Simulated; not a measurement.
# B on Ru(0001): change of the work function, part 5 of 5

How does B on the fcc site change the work function of Ru(0001) as the layer fills?

Plane-wave DFT, PBE, built-in PAW.

So far, work function, upper face (eV): step 2 (the clean slab) 5.03; step 5 (the covered slab, k-mesh 13×13×1, coverage 1 ML) 4.01; step 7 (the slab at 0.25 ML, atoms frozen) 5.32; step 8 (the substrate of the 0.25 ML cell alone) 5.09; step 9 (the adsorbate layer of the 0.25 ML cell alone) 4.00.

## (11) A changed input: scf.n_extra_bands = 32 and basis.xc_grid = 4

This step: plane-wave DFT, PBE, built-in PAW.

System of this step: B/Ru(0001). The cell holds 5 atoms: 4 Ru and 1 B. Its edges and angles: a = 2.700 Å, b = 2.700 Å, c = 26.068 Å, α = 90.0°, β = 90.0°, γ = 60.0°. Vacuum lies along c.

A run with a changed input: it repeats the earlier run at 1 ML with scf.n_extra_bands to 32 and basis.xc_grid to 4.

The input, input.yaml:

```yaml
crystal:
  lattice:
    - [2.7, 0.0, 0.0]
    - [1.35, 2.3382685902, 0.0]
    - [0.0, 0.0, 26.0683524511]
  atoms:
    - { symbol: Ru, position: [0.6666666667, 0.6666666667, 0.3452462144] }
    - { symbol: Ru, position: [0.0, 0.0, 0.427276715] }
    - { symbol: Ru, position: [0.6666666667, 0.6666666667, 0.510106195] }
    - { symbol: Ru, position: [0.0, 0.0, 0.5898799714] }
    - { symbol: B, position: [0.3333333333, 0.3333333333, 0.6547537856] }
kpoints:
  mp_grid: { grid: [13, 13, 1] }
hamiltonian:
  xc: pbe
scf:
  occupations: { method: fermi_dirac, width: 0.1 }
  convergence: { dr2_threshold: 1.0e-08 }
  n_extra_bands: 32
efield:
  axis: 3
  dipole_correction: true
  ramp_position: 0.97
  ramp_width: 0.06
relax:
  f_tol: 0.02
  max_steps: 60
  constraints: [{ sites: [0, 1] }]
output:
  bader: true
  write_potential: true
  write_density: true
  volumetric_format: npy
basis:
  xc_grid: 4
```

Run with:

```console
$ dft run input.yaml --threads 4 --pin off --max-ram 12288MiB --backend cpu --events-out ev --progress --plain --runs-dir out
```

Numbers of over 12 decimals in the logs are rounded to 6 here.

The log of the run:

```text
[...]
Crystal: 5 atoms, lattice volume = 164.578 Å³
Basis set: ecut = 420 eV, 3273 PW (Γ), exchange–correlation on 80×80×720 points (64 copies of the dense FFT grid, shifted against one another)
Bands: 66, of which v1, the nominal top of the filled ones, is band 34 counted from 1 (33 counted from 0)
Symmetry: 6 space group operations
[...]
k-points: 21 of 169 (time reversal used)
[...]
SCF iter   1: F=—  HF=-23667.246803 eV  |F-HF|=—  |Δ(HF+E_count)|=         —  Δρ=1.42e-2  dr2=3.87e0  ethr=1.77e-3  p=-0.001 e·Å  D=-5.93e-4 V/Å  ΔV_dip=0.02 eV  dr2_dipole=9.80e-1  V_vac-E_F(+/−)=4.78/4.76 eV  ⟨swp⟩=7.3  Hψ=6926  notcnv=0  defer=370
[...]
SCF iter  11: F=-23667.172250 eV  HF=-23667.172250 eV  |F-HF|=2.95e-9  |Δ(HF+E_count)|=   9.86e-9  Δρ=5.78e-7  dr2=1.74e-9  ethr=1.49e-11  p=-0.013 e·Å  D=-1.41e-2 V/Å  ΔV_dip=0.37 eV  dr2_dipole=2.26e-12  V_vac-E_F(+/−)=5.39/5.02 eV  ⟨swp⟩=10.0  Hψ=6624  notcnv=0
SCF 1 converged in 11 iterations: F = -23667.172250 eV  dr2 = 1.74e-9
[...]
relax step   1: F+E_penalty+E_count = -23667.17225023 eV  Δ(F+E_penalty+E_count) = +0.000e0 eV  max|allowed force component| = 2.973e0 eV/Å  Δτ_max = 0.0000 Å  (11 SCF iters, accepted)
[...]
SCF iter  12: F=-23667.552798 eV  HF=-23667.552798 eV  |F-HF|=5.12e-9  |Δ(HF+E_count)|=   1.53e-9  Δρ=1.52e-6  dr2=7.08e-9  ethr=1.49e-11  p=0.004 e·Å  D=4.64e-3 V/Å  ΔV_dip=-0.12 eV  dr2_dipole=6.56e-10  V_vac-E_F(+/−)=4.95/5.07 eV  ⟨swp⟩=8.9  Hψ=7354  notcnv=0
SCF 2 converged in 12 iterations: F = -23667.552798 eV  dr2 = 7.08e-9
relax step   2: F+E_penalty+E_count = -23667.55279844 eV  Δ(F+E_penalty+E_count) = -3.805e-1 eV  max|allowed force component| = 1.577e0 eV/Å  Δτ_max = 0.1463 Å  (12 SCF iters, accepted)
[...]
SCF iter  10: F=-23667.755014 eV  HF=-23667.755014 eV  |F-HF|=4.34e-8  |Δ(HF+E_count)|=   2.57e-7  Δρ=9.22e-7  dr2=2.54e-9  ethr=1.49e-11  p=0.040 e·Å  D=4.42e-2 V/Å  ΔV_dip=-1.15 eV  dr2_dipole=6.79e-11  V_vac-E_F(+/−)=3.91/5.06 eV  ⟨swp⟩=10.4  Hψ=6892  notcnv=0
SCF 3 converged in 10 iterations: F = -23667.755014 eV  dr2 = 2.54e-9
relax step   3: F+E_penalty+E_count = -23667.75501386 eV  Δ(F+E_penalty+E_count) = -2.022e-1 eV  max|allowed force component| = 9.070e-1 eV/Å  Δτ_max = 0.1948 Å  (10 SCF iters, accepted)
[...]
relax step   4: F+E_penalty+E_count = -23667.77905798 eV  Δ(F+E_penalty+E_count) = -2.404e-2 eV  max|allowed force component| = 3.697e-1 eV/Å  Δτ_max = 0.0855 Å  (10 SCF iters, accepted)
[...]
relax step   5: F+E_penalty+E_count = -23667.78456103 eV  Δ(F+E_penalty+E_count) = -5.503e-3 eV  max|allowed force component| = 5.588e-2 eV/Å  Δτ_max = 0.0422 Å  (9 SCF iters, accepted)
SCF iter   1: F=—  HF=-23667.784949 eV  |F-HF|=—  |Δ(HF+E_count)|=         —  Δρ=6.21e-4  dr2=1.75e-3  ethr=5.27e-5  p=0.037 e·Å  D=4.02e-2 V/Å  ΔV_dip=-1.05 eV  dr2_dipole=4.74e-7  V_vac-E_F(+/−)=4.02/5.07 eV  ⟨swp⟩=2.1  Hψ=2245  notcnv=0  defer=410
[...]
SCF iter   7: F=-23667.784754 eV  HF=-23667.784754 eV  |F-HF|=6.95e-10  |Δ(HF+E_count)|=   2.80e-8  Δρ=1.09e-6  dr2=3.60e-9  ethr=1.49e-11  p=0.037 e·Å  D=4.06e-2 V/Å  ΔV_dip=-1.06 eV  dr2_dipole=8.26e-10  V_vac-E_F(+/−)=4.01/5.07 eV  ⟨swp⟩=10.5  Hψ=6879  notcnv=0
SCF 6 converged in 7 iterations: F = -23667.784754 eV  dr2 = 3.60e-9
relax step   6: F+E_penalty+E_count = -23667.78475443 eV  Δ(F+E_penalty+E_count) = -1.934e-4 eV  max|allowed force component| = 1.081e-3 eV/Å  Δτ_max = 0.0090 Å  (7 SCF iters, accepted)
[...]
SCF converged after 7 iterations
Free energy (F): -23667.784754 eV
[...]
Internal energy: -23667.646574 eV  (E = F + TS)
E sigma→0 (E₀):  -23667.715664 eV
Entropy (-TS):   -0.138180 eV (-27.636 meV/atom)
Fermi energy:    5.440289 eV
Dipole field:    D = 0.040588 V/Å  (p = 0.036915 e·Å, saw-weighted, corrected)
Work function:   Φ+ = 4.0127 eV   Φ− = 5.0708 eV
[...]
--- Forces (eV/Å), atoms counted from 1 ---
  atom   1  Ru     0.00000000     0.00000000     0.61237796
  atom   2  Ru    -0.00000000     0.00000000    -0.61187232
  atom   3  Ru    -0.00000000    -0.00000000     0.00108064
  atom   4  Ru     0.00000000     0.00000000    -0.00078812
  atom   5  B      0.00000000     0.00000000    -0.00082929
  max |Σ_I F_I| component: 3.11e-5 eV/Å
--- Band table (eV; the first three rows and the last of 21) ---
  k-point 0: bands = [... 30 lower, 3.4563, 3.9818, 4.5231, 4.5231, 5.0192, 5.0192, 5.8023, 5.9741, ... 28 higher]
  k-point 1: bands = [... 30 lower, 3.6081, 3.8038, 4.3489, 4.4261, 4.8664, 4.9775, 5.3034, 5.9563, ... 28 higher]
  k-point 2: bands = [... 30 lower, 3.4981, 3.9681, 4.0100, 4.3539, 4.4757, 4.9261, 5.2284, 5.9084, ... 28 higher]
  k-point 20: bands = [... 30 lower, 3.9337, 4.3153, 5.6119, 5.8915, 6.1604, 6.3456, 6.6815, 7.3494, ... 28 higher]
--- Relaxed structure (6 steps of the walk, 6 accepted, 0 SCFs on fresh bases) ---
  F+E_penalty+E_count = -23667.78475443 eV   max|allowed force component| = 1.081e-3 eV/Å
  atoms:
    - { symbol: Ru, position: [0.666667, 0.666667, 0.3452462144] }
    - { symbol: Ru, position: [-1.850371707762447e-17, -1.850371707762447e-17, 0.427277] }
    - { symbol: Ru, position: [0.666667, 0.666667, 0.508109] }
    - { symbol: Ru, position: [-9.294279660960302e-18, -1.850371707762446e-17, 0.598472] }
    - { symbol: B, position: [0.333333, 0.333333, 0.647409] }
--- Bader charges: 5 sites ---
  site symbol  charge [e]  shift [e]
     0     Ru     -0.0592     0.0000
     1     Ru      0.0771     0.0000
     2     Ru     -0.0297     0.0000
     3     Ru     -0.1830     0.0058
     4      B      0.1948     0.0058
  estimated error of the sums over rays = 4.4e-4 e
```

Run time: 35 s. Hardware: 4 threads of Arm Neoverse V2, shared host; peak memory 0.72 GiB.

Relaxation path:

```
step  energy less that of the first step (eV)  largest force component (eV/Å)
   1                                   0.0000                          2.9730
   2                                  -0.3805                          1.5769
   3                                  -0.5828                          0.9070
   4                                  -0.6068                          0.3697
   5                                  -0.6123                          0.0559
   6                                  -0.6125                          0.0011
```

The run keeps the 6 symmetry operations that it works with, so distortions that break them were not tested.

The atoms that moved most (Å):

```
atom     dx     dy      dz  length
 Ru4  0.000  0.000   0.224   0.224
  B5  0.000  0.000  -0.191   0.191
 Ru3  0.000  0.000  -0.052   0.052
```

Final coordinates:

```
Ru B
1.0
     2.70000    0.00000    0.00000
     1.35000    2.33827    0.00000
     0.00000    0.00000   26.06835
Ru B
4 1
Direct
  0.66667 0.66667 0.34525
  0.00000 0.00000 0.42728
  0.66667 0.66667 0.50811
  0.00000 0.00000 0.59847
  0.33333 0.33333 0.64741
```

Numbers from this step:

* energy at zero smearing: -23667.7157 eV
* work function, upper face: 4.013 eV
* work function, lower face: 5.071 eV
* dipole along the normal: 0.03692 e·Å
* step between the vacuum levels: -1.058 eV

| quantity | this run | earlier run | difference |
| --- | --- | --- | --- |
| work function, upper face (eV) | 4.013 | 4.012 | 3.3e-4 |
| work function, lower face (eV) | 5.071 | 5.071 | -2.6e-4 |
| dipole along the normal (e·Å) | 0.03692 | 0.03694 | -2.1e-5 |

Nothing in the table moves by 0.01 in its unit (for the dipole 0.5 % and 5e-5 e·Å).

## (12) The same run with other settings

System of this step: Ru(0001). The cell holds 4 atoms: 4 Ru. Its edges and angles: a = 2.700 Å, b = 2.700 Å, c = 24.415 Å, α = 90.0°, β = 90.0°, γ = 60.0°. Vacuum lies along c.

An input spoilt on purpose, to show how the run answers: it repeats the earlier run at 0 ML with efield.amplitude to 0 and efield.dipole_correction from true to false, and scf.max_iter set to 60.

The input, input.yaml:

```yaml
crystal:
  lattice:
    - [2.7, 0.0, 0.0]
    - [1.35, 2.3382685902, 0.0]
    - [0.0, 0.0, 24.4152]
  atoms:
    - { symbol: Ru, position: [0.6666666667, 0.6666666667, 0.3686228251] }
    - { symbol: Ru, position: [0.0, 0.0, 0.4562076084] }
    - { symbol: Ru, position: [0.6666666667, 0.6666666667, 0.5437923916] }
    - { symbol: Ru, position: [0.0, 0.0, 0.6313771749] }
kpoints:
  mp_grid: { grid: [13, 13, 1] }
hamiltonian:
  xc: pbe
scf:
  occupations: { method: fermi_dirac, width: 0.1 }
  convergence: { dr2_threshold: 1.0e-08 }
  max_iter: 60
efield:
  axis: 3
  dipole_correction: false
  ramp_position: 0.97
  ramp_width: 0.06
  amplitude: 0
relax:
  f_tol: 0.02
  max_steps: 60
  constraints: [{ sites: [0, 1] }]
output:
  write_potential: true
  write_density: true
  volumetric_format: npy
```

The log of the run:

```text
Error: invalid value for `efield.amplitude`: is zero with dipole_correction: false — the section would apply nothing; set a non-zero amplitude, enable dipole_correction, or remove the block
```

Wall time 0.02 s (4 threads); peak memory 0.031 GiB.

The program refused the input before any cycle.

The program's message: “Error: invalid value for `efield.amplitude`: is zero with dipole_correction: false — the section would apply nothing; set a non-zero amplitude, enable dipole_correction, or remove the block”

The fault put into the input: a field block that applies nothing.

## (13) Summary of results

```json
{"work function of the clean face": "5.03 eV", "work function at 0.25 ML": "5.32 eV", "work function at 0.5 ML": "5.10 eV", "work function at 1 ML": "4.01 eV", "dipole per adsorbate at 0.25 ML, positive end outwards": "-0.20 D", "step of the potential from the moved charge at 0.25 ML, upper less lower side, atoms held": "0.262 eV"}
```

In words: B raises the work function of Ru(0001) at the lowest coverage, by 0.29 eV: the adsorbate layer has its negative end outwards. The change reverses its sign between the lowest and the highest coverage, while the adsorbate's height goes from 1.2 to 1.3 Å. The slab has 4 layers, at the tabulated experimental lattice constant, one starting site was run, and quantum-size effects of a slab this thin can reach one or two tenths of an eV.

[Logs are printed without paths, hosts, clocks, repeated set-up lines and the standing remarks that a program may print on its own settings, such as how far it seeks lower states.]

[Hosts, paths, dates, database ids (printed as entryN), source tags and the programs' standing remarks are cut or masked in the printed files.]

[Maps of the electrostatic potential energy from the program leave out the sawtooth potential of an applied field or a dipole correction, so their vacuum need not be flat; planar profiles and work functions include it.]
